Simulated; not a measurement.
## Decaying states in the gap of SrPbBrN

Aim: relax a made-up compound, SrPbBrN, and see how good a tunnel barrier it would be. It is built by putting Pb for part of the Sr in the Sr2BrN structure of space group R-3m, with the volume rescaled by atomic radii. The parent structure comes from the Materials Project.

Program: an electronic-structure code. Level of theory: r2SCAN DFT, plane waves, PAW files, in the first sound run; inputs show where later runs differ. Results are calculated unless marked as measured.

Report form: the programs' logs are mostly left out.

The structure was built from a prototype and need not be the compound's stable phase.

## 1. Set-up

The structure is trigonal, space group R3m (No. 160). The conventional cell has a = 3.725 Å, b = 3.725 Å, c = 20.787 Å, α = 90.00°, β = 90.00°, γ = 120.00°. Nearest to Pb lie 3 N at 2.49 Å and 3 Br at 3.08 Å. Nearest to Sr lie 3 N at 2.49 Å and 3 Br at 3.08 Å. Nearest to Br lie 3 Pb at 3.08 Å and 3 Sr at 3.08 Å. Nearest to N lie 3 Pb at 2.49 Å and 3 Sr at 2.49 Å. It derives from Sr2BrN. Pb for part of the Sr in the Sr2BrN structure of space group R-3m. Farther neighbours and most contacts between anions are not listed.

Structure file:

```cif
data_structure
_symmetry_space_group_name_H-M 'R3m:H'
_symmetry_Int_Tables_number 160
_cell_length_a 3.7249
_cell_length_b 3.7249
_cell_length_c 20.7867
_cell_angle_alpha 90.000
_cell_angle_beta 90.000
_cell_angle_gamma 120.000
_cell_volume 249.77
loop_
_atom_site_label
_atom_site_type_symbol
_atom_site_symmetry_multiplicity
_atom_site_Wyckoff_symbol
_atom_site_fract_x
_atom_site_fract_y
_atom_site_fract_z
_atom_site_occupancy
Pb1 Pb 3 a 0.00000 0.00000 0.22738 1
Sr1 Sr 3 a 0.66667 0.33333 0.10596 1
Br1 Br 3 a 0.00000 0.00000 0.00000 1
N1 N 3 a 0.33333 0.66667 0.16667 1
```

## 2. Cell and atoms at rest

The substituted atoms don't fit the parent's cell, so cell and atoms relax together. A small smearing keeps the run stable in case the gap closes on the way.

File input.yaml:

```yaml
crystal:
  lattice:
    - [1.8624384649, 1.075279349, 6.9288947703]
    - [-1.8624384649, 1.075279349, 6.9288947703]
    - [0.0, -2.1505586981, 6.9288947703]
  atoms:
    - { symbol: Pb, position: [0.77262485, 0.77262485, 0.77262485] }
    - { symbol: Sr, position: [0.22737515, 0.22737515, 0.22737515] }
    - { symbol: Br, position: [0.0, 0.0, 0.0] }
    - { symbol: "N", position: [0.5, 0.5, 0.5] }
kpoints:
  mp_grid: { grid: [6, 6, 6] }
scf:
  occupations: { method: gaussian, width: 0.03 }
hamiltonian:
  xc: r2scan
output:
  forces: true
  stress: true
relax:
  f_tol: 0.02
  max_steps: 60
  cell: {}
```

Launch:

```sh
$ dft run input.yaml --threads 2 --pin off --max-ram 4096MiB --backend cpu --events-out ev --progress --plain --runs-dir out
```

Elapsed: 78 s, on 2 threads of Arm Neoverse V2, shared host; peak memory 0.58 GiB.

The steps of the relaxation:

| step | energy less that of the first step (eV) | largest force component (eV/Å) | pressure (GPa) | volume (Å³) |
| --- | --- | --- | --- | --- |
| 1 | 0.0000 | 1.3859 | 11.51 | 83.26 |
| 2 | -0.5170 | 0.8354 | 2.11 | 92.28 |
| 3 | -0.5947 | 0.5292 | 0.46 | 96.56 |
| 4 | -0.6387 | 0.2165 | -0.44 | 97.57 |
| 5 | -0.6446 | 0.1950 | -0.45 | 97.87 |
| 6 | -0.6520 | 0.0525 | -0.10 | 97.74 |
| 7 | -0.6531 | 0.0286 | 0.00 | 98.08 |
| 8 | -0.6532 | 0.0004 | -0.01 | 98.02 |
| 9* | -0.6573 | 0.0008 | 0.04 | 98.02 |
| 10 | -0.6574 | 0.0005 | 0.01 | 98.13 |
| 11* | -0.6574 | 0.0005 | 0.01 | 98.13 |

Relaxation steps marked * repeat the geometry before them on a plane-wave basis chosen anew for their cell, so energy and pressure can jump there.

The run keeps the 6 symmetry operations that it works with, so distortions that break them were not tested.

| cell as run | before | after | change |
| --- | --- | --- | --- |
| a (Å) | 7.255 | 8.099 | +11.6 % |
| b (Å) | 7.255 | 8.099 | +11.6 % |
| c (Å) | 7.255 | 8.099 | +11.6 % |
| α (°) | 29.75 | 27.23 | -8.5 % |
| β (°) | 29.75 | 27.23 | -8.5 % |
| γ (°) | 29.75 | 27.23 | -8.5 % |
| volume (Å³/atom) | 20.81 | 24.53 | +17.9 % |

The atoms that moved most (Å, as changes of fractional coordinates times the final cell):

| atom | dx | dy | dz | length |
| --- | --- | --- | --- | --- |
| Br3 | 0.000 | 0.000 | -0.311 | 0.311 |
| Pb1 | 0.000 | 0.000 | 0.178 | 0.178 |
| Sr2 | 0.000 | 0.000 | 0.068 | 0.068 |
| N4 | 0.000 | 0.000 | 0.065 | 0.065 |

Final coordinates:

```
Pb Sr Br N
1.0
     1.90634    1.10063    7.79455
    -1.90634    1.10063    7.79455
     0.00000   -2.20125    7.79455
Pb Sr Br N
1 1 1 1
Cartesian
  0.0000 0.0000 18.2450
  0.0000 0.0000 5.3851
  0.0000 0.0000 -0.3111
  0.0000 0.0000 11.7565
```

Numbers from this step:

- free energy: -18657.4095 eV
- Fermi energy: 8.004 eV
- pressure: 0.008262 GPa

The largest force component on a free atom ends at 5.0e-4 eV/Å.

## 3. Band edges

The energy window and the wavevectors of the next steps follow from the band edges, so these are searched first, off the mesh as well.

File input.yaml:

```yaml
crystal:
  lattice:
    - [1.906341533, 1.1006267973, 7.794554925]
    - [-1.906341533, 1.1006267973, 7.794554925]
    - [0.0, -2.2012535946, 7.794554925]
  atoms:
    - { symbol: Pb, position: [0.7802438266, 0.7802438266, 0.7802438266] }
    - { symbol: Sr, position: [0.2302929338, 0.2302929338, 0.2302929338] }
    - { symbol: Br, position: [-0.0133039282, -0.0133039282, -0.0133039282] }
    - { symbol: "N", position: [0.5027671678, 0.5027671678, 0.5027671678] }
kpoints:
  mp_grid: { grid: [8, 8, 8] }
  band_path: { path: [VBM, CBM], npoints: 30 }
scf:
  occupations: { method: fixed }
hamiltonian:
  xc: r2scan
output:
  eigenvalues: true
  write_potential: true
  write_density: true
  volumetric_format: npy
```

Run time: 37 s. Hardware: 2 threads; peak memory 0.59 GiB.

This step gave:

- free energy: -18657.4101 eV
- Fermi energy: 7.036 eV
- gap on the k-mesh: 1.939 eV
- gap on path: 1.919 eV, by band count; negative where bands overlap
- direct gap on path: 1.940 eV
- edge places on path: 0, 1.855 1/A along the path

Electronic bands along the path, in eV, zero at the Fermi level (highest filled level under fixed occupations); v1 is the highest filled band, c1 the lowest empty one:

| point | v4 | v3 | v2 | v1 | c1 | c2 | c3 | c4 |
| --- | --- | --- | --- | --- | --- | --- | --- | --- |
| VBM | -1.42 | -1.01 | -0.77 | 0.02 | 2.18 | 4.83 | 5.26 | 5.54 |
| halfway | -1.99 | -1.95 | -1.24 | -0.40 | 2.37 | 3.81 | 4.76 | 5.72 |
| CBM | -1.40 | -0.72 | -0.72 | 0.00 | 1.94 | 4.84 | 5.50 | 5.50 |

The searched edges give 1.92 eV, against 1.94 eV on the mesh.

## 4. Complex bands, plane (101)

This step: r2SCAN DFT, plane waves, PAW files; complex bands by layer matching along the plane's normal.

The same crystal is laid in a cell whose first two vectors span the (101) plane (indices of the standard conventional cell, whose axes can be ordered otherwise than in the bulk input). At fixed energy and wavevector in the plane the solver finds all kz, real and complex. A few wavevectors are listed, (0, 0), (-0.5, 0) and (0.4531, -0.0885) in units of the plane's reciprocal vectors; the slowest state needn't be among them.

File input.yaml:

```yaml
crystal:
  lattice:
    - [8.099419971, 0.0, 0.0]
    - [0.897382295, 3.7055711, 0.0]
    - [0.897382295, 1.744125513, 3.269446952]
  atoms:
    - { symbol: Pb, position: [0.3407314798, 0.2197561734, 0.2197561734] }
    - { symbol: Sr, position: [0.6908788014, 0.7697070662, 0.7697070662] }
    - { symbol: Br, position: [0.9600882154, 0.0133039282, 0.0133039282] }
    - { symbol: "N", position: [0.5083015034, 0.4972328322, 0.4972328322] }
kpoints:
  mp_grid: { grid: [8, 8, 8] }
scf:
  occupations: { method: fixed }
hamiltonian:
  xc: r2scan
output:
  eigenvalues: true
  transmission:
    leads: [[0, 0]]
    kpoints: [[0.0, 0.0], [-0.5, 0.0], [0.4531, -0.0885]]
    e_range: [-1.0, 2.92]
    de: 0.1
```

Elapsed: 1.9 min, on 2 threads; peak memory 1 GiB.

This step gave:

| Item | Value |
| --- | --- |
| level to which the leads are filled | 0.9694 eV from the Fermi level |
| decay constant at the filling level, zone centre | 0.3922 Å⁻¹ |
| decay constant at the filling level, slowest listed point | 0.2155 Å⁻¹ |

K parallel (0, 0); values up to 1.5 1/Å, a degenerate pair printed once or twice; energies at which all values exceed this have no row. Table of Im kz of the slowest decaying states by energy, zero at the highest filled level on the SCF mesh:

| energy (eV) | decay 1 (Å⁻¹) | decay 2 (Å⁻¹) | decay 3 (Å⁻¹) | decay 4 (Å⁻¹) |
| --- | --- | --- | --- | --- |
| -1.00 | 0.263 | 0.320 | 0.333 | 0.531 |
| -0.80 | 0.326 | 0.352 | 0.434 | 0.662 |
| -0.70 | 0.0500 | 0.181 | 0.313 | 0.380 |
| -0.50 | 0.229 | 0.339 | 0.383 | 0.403 |
| -0.40 | 0.384 | 0.384 | 0.407 | 0.552 |
| -0.20 | 0.197 | 0.393 | 0.403 | 0.448 |
| -0.10 | 0.302 | 0.393 | 0.399 | 0.472 |
| 0.00 | 0.370 | 0.382 | 0.405 | 0.470 |
| 0.10 | 0.378 | 0.412 | 0.414 | 0.462 |
| 0.20 | 0.380 | 0.419 | 0.443 | 0.456 |
| 0.40 | 0.386 | 0.432 | 0.447 | 0.478 |
| 0.60 | 0.391 | 0.438 | 0.446 | 0.500 |
| 0.70 | 0.393 | 0.434 | 0.452 | 0.507 |
| 0.90 | 0.393 | 0.423 | 0.465 | 0.520 |
| 1.00 | 0.392 | 0.417 | 0.471 | 0.524 |
| 1.20 | 0.388 | 0.403 | 0.483 | 0.533 |
| 1.30 | 0.384 | 0.394 | 0.489 | 0.537 |
| 1.50 | 0.372 | 0.375 | 0.501 | 0.544 |
| 1.70 | 0.341 | 0.362 | 0.512 | 0.553 |
| 1.80 | 0.322 | 0.354 | 0.517 | 0.558 |
| 2.00 | 0.268 | 0.335 | 0.527 | 0.568 |
| 2.10 | 0.230 | 0.324 | 0.531 | 0.574 |
| 2.30 | 0.0969 | 0.295 | 0.539 | 0.572 |
| 2.40 | 0.277 | 0.542 | 0.553 | 0.586 |
| 2.60 | 0.150 | 0.288 | 0.517 | 0.548 |
| 2.70 | 0.315 | 0.500 | 0.550 | 0.590 |
| 2.90 | 0.337 | 0.466 | 0.554 | 0.587 |

K parallel (-0.5, 0); values up to 1.5 1/Å, a degenerate pair printed once or twice; energies at which all values exceed this have no row. Table of Im kz of the slowest decaying states by energy, zero at the highest filled level on the SCF mesh:

| energy (eV) | decay 1 (Å⁻¹) | decay 2 (Å⁻¹) | decay 3 (Å⁻¹) | decay 4 (Å⁻¹) |
| --- | --- | --- | --- | --- |
| -1.00 | 0.122 | 0.302 | 0.398 | 0.631 |
| -0.80 | 0.358 | 0.401 | 0.671 | 0.771 |
| -0.70 | 0.0335 | 0.0919 | 0.381 | 0.400 |
| -0.50 | 0.103 | 0.289 | 0.393 | 0.419 |
| -0.40 | 0.118 | 0.338 | 0.387 | 0.437 |
| -0.20 | 0.130 | 0.371 | 0.407 | 0.475 |
| -0.10 | 0.120 | 0.363 | 0.433 | 0.501 |
| 0.00 | 0.358 | 0.456 | 0.552 | 0.747 |
| 0.10 | 0.171 | 0.356 | 0.475 | 0.544 |
| 0.20 | 0.239 | 0.356 | 0.491 | 0.536 |
| 0.40 | 0.289 | 0.331 | 0.358 | 0.519 |
| 0.60 | 0.241 | 0.360 | 0.425 | 0.540 |
| 0.70 | 0.233 | 0.360 | 0.441 | 0.548 |
| 0.90 | 0.222 | 0.359 | 0.461 | 0.559 |
| 1.00 | 0.216 | 0.357 | 0.467 | 0.563 |
| 1.20 | 0.201 | 0.353 | 0.476 | 0.568 |
| 1.30 | 0.191 | 0.350 | 0.480 | 0.570 |
| 1.50 | 0.167 | 0.341 | 0.484 | 0.571 |
| 1.70 | 0.129 | 0.330 | 0.487 | 0.569 |
| 1.80 | 0.101 | 0.322 | 0.487 | 0.567 |
| 2.00 | 0.302 | 0.487 | 0.562 | 0.594 |
| 2.10 | 0.287 | 0.486 | 0.559 | 0.594 |
| 2.30 | 0.118 | 0.311 | 0.484 | 0.551 |
| 2.40 | 0.458 | 0.480 | 0.482 | 0.546 |
| 2.60 | 0.478 | 0.479 | 0.535 | 0.586 |
| 2.70 | 0.475 | 0.478 | 0.529 | 0.583 |
| 2.90 | 0.0632 | 0.468 | 0.470 | 0.515 |

K parallel (-0.5, 0). Re kz of states that move upwards against energy, zero at the highest filled level on the SCF mesh:

| energy (eV) | channel 1 (Å⁻¹) | channel 2 (Å⁻¹) | channel 3 (Å⁻¹) |
| --- | --- | --- | --- |
| -1.00 | -0.343 | -0.0867 | - |
| -0.80 | -0.775 | -0.139 | -0.0142 |
| -0.60 | -0.664 | - | - |
| -0.40 | -0.560 | - | - |
| -0.30 | -0.499 | - | - |
| -0.10 | -0.333 | - | - |
| 0.00 | -0.183 | 0.0837 | - |
| 0.10 | - | - | - |
| 0.30 | - | - | - |
| 0.50 | - | - | - |
| 0.70 | - | - | - |
| 0.90 | - | - | - |
| 1.00 | - | - | - |
| 1.20 | - | - | - |
| 1.40 | - | - | - |
| 1.60 | - | - | - |
| 1.80 | - | - | - |
| 2.00 | 0.128 | - | - |
| 2.20 | 0.212 | - | - |
| 2.30 | 0.246 | - | - |
| 2.50 | -0.618 | 0.311 | - |
| 2.70 | -0.513 | 0.384 | - |
| 2.90 | - | - | - |

K parallel (0.4531, -0.0885); values up to 1.5 1/Å, a degenerate pair printed once or twice; energies at which all values exceed this have no row. Table of Im kz of the slowest decaying states by energy, zero at the highest filled level on the SCF mesh:

| energy (eV) | decay 1 (Å⁻¹) | decay 2 (Å⁻¹) | decay 3 (Å⁻¹) | decay 4 (Å⁻¹) |
| --- | --- | --- | --- | --- |
| -1.00 | 0.0278 | 0.140 | 0.390 | 0.391 |
| -0.70 | 0.135 | 0.137 | 0.386 | 0.387 |
| -0.40 | 0.225 | 0.225 | 0.376 | 0.376 |
| -0.20 | 0.248 | 0.249 | 0.361 | 0.362 |
| 0.00 | 0.243 | 0.247 | 0.352 | 0.353 |
| 0.10 | 0.198 | 0.298 | 0.299 | 0.352 |
| 0.40 | 0.243 | 0.358 | 0.359 | 0.446 |
| 0.70 | 0.250 | 0.363 | 0.363 | 0.501 |
| 1.00 | 0.245 | 0.362 | 0.363 | 0.519 |
| 1.20 | 0.236 | 0.359 | 0.359 | 0.526 |
| 1.50 | 0.212 | 0.350 | 0.350 | 0.532 |
| 1.80 | 0.171 | 0.334 | 0.334 | 0.535 |
| 2.10 | 0.0834 | 0.306 | 0.307 | 0.533 |
| 2.30 | 0.269 | 0.271 | 0.531 | 0.532 |
| 2.60 | 0.494 | 0.495 | 0.525 | 0.526 |
| 2.90 | 0.486 | 0.487 | 0.516 | 0.516 |

K parallel (0.4531, -0.0885). The Re kz of states that move upwards by energy, zero at the highest filled level on the SCF mesh:

| energy (eV) | channel 1 (Å⁻¹) | channel 2 (Å⁻¹) |
| --- | --- | --- |
| -1.00 | -0.367 | - |
| -0.90 | -0.280 | - |
| -0.70 | -0.865 | - |
| -0.60 | -0.806 | - |
| -0.50 | -0.751 | - |
| -0.30 | -0.624 | - |
| -0.20 | -0.540 | - |
| -0.10 | -0.426 | - |
| 0.00 | -0.211 | - |
| 0.10 | - | - |
| 0.20 | - | - |
| 0.30 | - | - |
| 0.50 | - | - |
| 0.60 | - | - |
| 0.70 | - | - |
| 0.90 | - | - |
| 1.00 | - | - |
| 1.20 | - | - |
| 1.30 | - | - |
| 1.40 | - | - |
| 1.60 | - | - |
| 1.70 | - | - |
| 1.80 | - | - |
| 2.00 | - | - |
| 2.10 | - | - |
| 2.20 | -0.00888 | - |
| 2.40 | 0.0997 | 0.928 |
| 2.50 | -0.802 | 0.138 |
| 2.60 | -0.733 | 0.174 |
| 2.80 | -0.635 | 0.252 |
| 2.90 | -0.586 | 0.300 |

At the listed wavevectors the last open channel is at +0.00 eV and the next at +2.00 eV on the grid. At +1.00 eV, the grid energy nearest the filling level (the middle of the gap on the SCF mesh), the slowest state at the listed wavevectors decays with κ = 0.215 Å⁻¹, its amplitude falling by e over 4.6 Å. Through 1 nm of this crystal that state's transmission falls by exp(−2 × 0.215 Å⁻¹ × 10 Å) = 0.013.

## 5. Decay over the two-dimensional zone

The listed points could miss the slowest state, so one energy near mid-gap is solved on a mesh of 8×14.

input.yaml: that of step 4 with these lines changed.

```diff
@@ -18,6 +18,2 @@
   eigenvalues: true
-  transmission:
-    leads: [[0, 0]]
-    kpoints: [[0.0, 0.0], [-0.5, 0.0], [0.4531, -0.0885]]
-    e_range: [-1.0, 2.92]
-    de: 0.1
+  transmission: { leads: [[0, 0]], kmesh: [8, 14], e_range: [0.96, 0.97], de: 0.05 }
```

It took 3.1 min on 2 threads; peak memory 1.1 GiB.

Numbers from this step:

```
least decay constant on the mesh : 0.2181 Å⁻¹
```

Slowest decay constant (1/Å; 0 where a channel is open) over k1 and k2. At 0.9600 eV from the Fermi level.

Values, 14 rows by 8 columns:
```
0.316 0.364 0.369 0.341 0.298 0.294 0.301 0.293
0.339 0.358 0.356 0.336 0.305 0.283 0.284 0.311
0.329 0.337 0.333 0.308 0.282 0.282 0.279 0.298
0.304 0.310 0.299 0.284 0.292 0.312 0.287 0.287
0.274 0.275 0.269 0.284 0.334 0.345 0.289 0.270
0.238 0.242 0.265 0.305 0.375 0.339 0.285 0.253
0.218 0.237 0.278 0.329 0.393 0.329 0.278 0.237
0.238 0.253 0.285 0.339 0.375 0.305 0.265 0.242
0.274 0.270 0.289 0.345 0.334 0.284 0.269 0.275
0.304 0.287 0.287 0.312 0.292 0.284 0.299 0.310
0.329 0.298 0.279 0.282 0.282 0.308 0.333 0.337
0.339 0.311 0.284 0.283 0.305 0.336 0.356 0.358
0.316 0.293 0.301 0.294 0.298 0.341 0.369 0.364
0.297 0.314 0.352 0.314 0.297 0.314 0.352 0.314
```
Columns: k1 (b1) from -0.5 to 0.375; rows upwards: k2 (b2) from -0.5 to 0.429.

The least value on the mesh is 0.218 Å⁻¹ at +0.96 eV. At that energy the listed points give about 0.218 Å⁻¹ by interpolation, so the mesh holds no clearly slower state.

## 6. Decaying states in the gap, plane (001)

The same for the (001) plane, at (0, 0), (0.0417, 0.0885) and (0.5, 0), to see how the decay depends on direction.

File input.yaml:

```yaml
crystal:
  lattice:
    - [3.812683066, 0.0, 0.0]
    - [1.906341533, 3.301880392, 0.0]
    - [1.906341533, -1.100626797, 7.794554925]
  atoms:
    - { symbol: Pb, position: [0.5604876532, 0.2197561734, 0.6592685202] }
    - { symbol: Sr, position: [0.4605858676, 0.7697070662, 0.3091211986] }
    - { symbol: Br, position: [0.9733921436, 0.0133039282, 0.0399117846] }
    - { symbol: "N", position: [0.0055343356, 0.4972328322, 0.4916984966] }
kpoints:
  mp_grid: { grid: [8, 8, 8] }
scf:
  occupations: { method: fixed }
hamiltonian:
  xc: r2scan
output:
  eigenvalues: true
  transmission:
    leads: [[0, 0]]
    kpoints: [[0.0, 0.0], [0.0417, 0.0885], [0.5, 0.0]]
    e_range: [-1.0, 2.92]
    de: 0.08
```

Wall time 35 s (2 threads); peak memory 0.62 GiB; 54 s of CPU time.

This step gave:

* decay constant at the filling level, zone centre: 0.1918 Å⁻¹
* decay constant at the filling level, slowest listed point: 0.1918 Å⁻¹

K parallel (0, 0); values up to 1.5 1/Å, a degenerate pair printed once or twice; energies at which all values exceed this have no row. Table of Im kz of the slowest decaying states by energy, zero at the highest filled level on the SCF mesh:

| energy (eV) | decay 1 (Å⁻¹) | decay 2 (Å⁻¹) | decay 3 (Å⁻¹) | decay 4 (Å⁻¹) |
| --- | --- | --- | --- | --- |
| -1.00 | 0.196 | 0.362 | 1.03 | 1.44 |
| -0.84 | 0.157 | 0.271 | 1.02 | 1.44 |
| -0.68 | 0.0910 | 0.226 | 1.01 | 1.42 |
| -0.52 | 0.411 | 0.995 | 1.40 | 1.45 |
| -0.36 | 0.491 | 0.985 | 1.38 | 1.46 |
| -0.20 | 0.543 | 0.974 | 1.36 | 1.47 |
| -0.04 | 0.580 | 0.963 | 1.34 | 1.49 |
| 0.12 | 0.0998 | 0.609 | 0.951 | 1.32 |
| 0.28 | 0.142 | 0.631 | 0.940 | 1.31 |
| 0.44 | 0.166 | 0.648 | 0.929 | 1.29 |
| 0.60 | 0.181 | 0.662 | 0.917 | 1.27 |
| 0.76 | 0.189 | 0.672 | 0.905 | 1.25 |
| 0.92 | 0.192 | 0.681 | 0.893 | 1.24 |
| 1.00 | 0.192 | 0.684 | 0.887 | 1.23 |
| 1.16 | 0.188 | 0.689 | 0.875 | 1.21 |
| 1.32 | 0.178 | 0.692 | 0.862 | 1.20 |
| 1.48 | 0.163 | 0.694 | 0.849 | 1.18 |
| 1.64 | 0.139 | 0.694 | 0.836 | 1.16 |
| 1.80 | 0.100 | 0.693 | 0.822 | 1.15 |
| 1.96 | 0.691 | 0.808 | 1.13 | 1.27 |
| 2.12 | 0.687 | 0.794 | 1.11 | 1.24 |
| 2.28 | 0.682 | 0.779 | 1.10 | 1.21 |
| 2.44 | 0.677 | 0.763 | 1.08 | 1.19 |
| 2.60 | 0.670 | 0.747 | 1.06 | 1.17 |
| 2.76 | 0.0920 | 0.662 | 0.730 | 1.04 |
| 2.92 | 0.146 | 0.653 | 0.712 | 1.03 |

K parallel (0.0417, 0.0885); values up to 1.5 1/Å, a degenerate pair printed once or twice; energies at which all values exceed this have no row. Table of Im kz of the slowest decaying states by energy, zero at the highest filled level on the SCF mesh:

| energy (eV) | decay 1 (Å⁻¹) | decay 2 (Å⁻¹) | decay 3 (Å⁻¹) | decay 4 (Å⁻¹) |
| --- | --- | --- | --- | --- |
| -1.00 | 0.262 | 0.308 | 1.02 | 1.45 |
| -0.84 | 0.114 | 0.202 | 0.332 | 1.01 |
| -0.68 | 0.130 | 0.346 | 0.363 | 0.999 |
| -0.52 | 0.0792 | 0.439 | 0.445 | 0.989 |
| -0.36 | 0.492 | 0.494 | 0.979 | 1.40 |
| -0.20 | 0.529 | 0.529 | 0.969 | 1.38 |
| -0.04 | 0.556 | 0.558 | 0.959 | 1.36 |
| 0.12 | 0.111 | 0.577 | 0.580 | 0.949 |
| 0.28 | 0.167 | 0.594 | 0.597 | 0.938 |
| 0.44 | 0.199 | 0.607 | 0.611 | 0.928 |
| 0.60 | 0.219 | 0.618 | 0.622 | 0.917 |
| 0.76 | 0.231 | 0.626 | 0.631 | 0.907 |
| 0.92 | 0.237 | 0.633 | 0.637 | 0.896 |
| 1.00 | 0.239 | 0.635 | 0.640 | 0.890 |
| 1.16 | 0.238 | 0.639 | 0.644 | 0.879 |
| 1.32 | 0.232 | 0.642 | 0.647 | 0.867 |
| 1.48 | 0.222 | 0.643 | 0.648 | 0.855 |
| 1.64 | 0.205 | 0.643 | 0.648 | 0.843 |
| 1.80 | 0.181 | 0.642 | 0.647 | 0.830 |
| 1.96 | 0.145 | 0.640 | 0.646 | 0.817 |
| 2.12 | 0.0780 | 0.637 | 0.643 | 0.803 |
| 2.28 | 0.634 | 0.639 | 0.789 | 1.11 |
| 2.44 | 0.629 | 0.634 | 0.774 | 1.09 |
| 2.60 | 0.623 | 0.629 | 0.758 | 1.07 |
| 2.76 | 0.0403 | 0.617 | 0.623 | 0.742 |
| 2.92 | 0.132 | 0.610 | 0.615 | 0.725 |

K parallel (0.5, 0); values up to 1.5 1/Å, a degenerate pair printed once or twice; energies at which all values exceed this have no row. Im kz of the slowest decaying states against energy, zero at the highest filled level on the SCF mesh:

| energy (eV) | decay 1 (Å⁻¹) | decay 2 (Å⁻¹) | decay 3 (Å⁻¹) | decay 4 (Å⁻¹) |
| --- | --- | --- | --- | --- |
| -1.0000 | 0.107 | 0.304 | 0.455 | 1.07 |
| -0.7600 | 0.398 | 0.488 | 1.05 | - |
| -0.5200 | 0.457 | 0.516 | 1.02 | - |
| -0.2800 | 0.124 | 0.499 | 0.541 | 1.00 |
| -0.0400 | 0.200 | 0.530 | 0.564 | 0.980 |
| 0.2800 | 0.255 | 0.561 | 0.593 | 0.949 |
| 0.5200 | 0.282 | 0.578 | 0.616 | 0.924 |
| 0.7600 | 0.302 | 0.591 | 0.642 | 0.898 |
| 1.0000 | 0.317 | 0.601 | 0.677 | 0.870 |
| 1.2400 | 0.328 | 0.607 | 0.734 | 0.838 |
| 1.4800 | 0.335 | 0.612 | 0.790 | 0.866 |
| 1.7200 | 0.338 | 0.614 | 0.684 | 0.840 |
| 1.9600 | 0.337 | 0.551 | 0.614 | 0.781 |
| 2.2800 | 0.256 | 0.312 | 0.611 | 0.724 |
| 2.5200 | 0.357 | 0.607 | 0.679 | 1.23 |
| 2.7600 | 0.396 | 0.601 | 0.628 | 1.24 |

At the listed wavevectors the last open channel is at -0.04 eV and the next at +1.96 eV on the grid. At +1.00 eV, the grid energy nearest the filling level (the middle of the gap on the SCF mesh), the slowest state at the listed wavevectors decays with κ = 0.192 Å⁻¹, its amplitude falling by e over 5.2 Å; the first such run, plane (101), gave 0.215 Å⁻¹.

(Part 1 of 2 ends here.)

[Logs are printed without paths, hosts, clocks, repeated set-up lines and the standing remarks that a program may print on its own settings, such as how far it seeks lower states.]

[Hosts, paths, dates, database ids (printed as entryN), source tags and the programs' standing remarks are cut or masked in the printed files.]
